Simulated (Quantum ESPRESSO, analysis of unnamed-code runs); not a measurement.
Computed results, one entry a study.

## BAs (F-43m):Li_B (−2), modes by finite differences (Quantum ESPRESSO)

The cell holds 64 atoms: 31 B, 32 As and 1 Li. Cell: a = 9.639 Å, b = 9.639 Å, c = 9.639 Å, α = 90.0°, β = 90.0°, γ = 90.0°. It derives from BAs. Nearest the centre at fractional (0.500, 0.500, 0.500): Li57 at 0.01 Å, As53 at 2.21 Å, As46 at 2.21 Å, As8 at 2.21 Å, As31 at 2.22 Å, B60 at 3.44 Å, B44 at 3.44 Å, B59 at 3.44 Å. The cell carries charge −2.

```yaml
method: Quantum ESPRESSO plane-wave DFT, PBE, GBRV 1.5 PBE potentials; relaxation of all atoms of a defect supercell at fixed charge in a uniform background (and 2 further levels or steps)
program: Quantum ESPRESSO 7.5 and analysis of the unnamed code runs 0.2.0
settings_of_one_run: cutoff 612.256 eV, 137 bands, valence Li: 3.0, B: 3.0, As: 5.0 e, potential kinds Li: us, B: us, As: us
cost: 31 runs, 21 min in all on 4 MPI ranks of Arm Neoverse V2, shared host (the runs of this entry)
notes: The cell carries charge −2 in a uniform background. Limits: harmonic modes at zero temperature, one cell at the zone centre, and PBE’s own bond lengths, which move frequencies by a few per cent; hydrogen in a bridge or a short hydrogen bond is strongly anharmonic, and modes on the outer displaced atoms depend on the cut.
atoms_displaced: 5
highest_modes: 631, 629, 627, 256 (3 modes) cm⁻¹
highest_mode_lies_on: Li57, share 0.93
```

The highest mode lies at 631 cm⁻¹, with a share of 0.93 on Li57. In the relaxed cell the nearest neighbours of Li57 are As31 at 2.21 Å, As46 at 2.21 Å and As8 at 2.21 Å.

[Logs are printed without paths, hosts, clocks, repeated set-up lines and the standing remarks that a program may print on its own settings, such as how far it seeks lower states.]

[Hosts, paths, dates, database ids (printed as entryN), source tags and the programs' standing remarks are cut or masked in the printed files.]
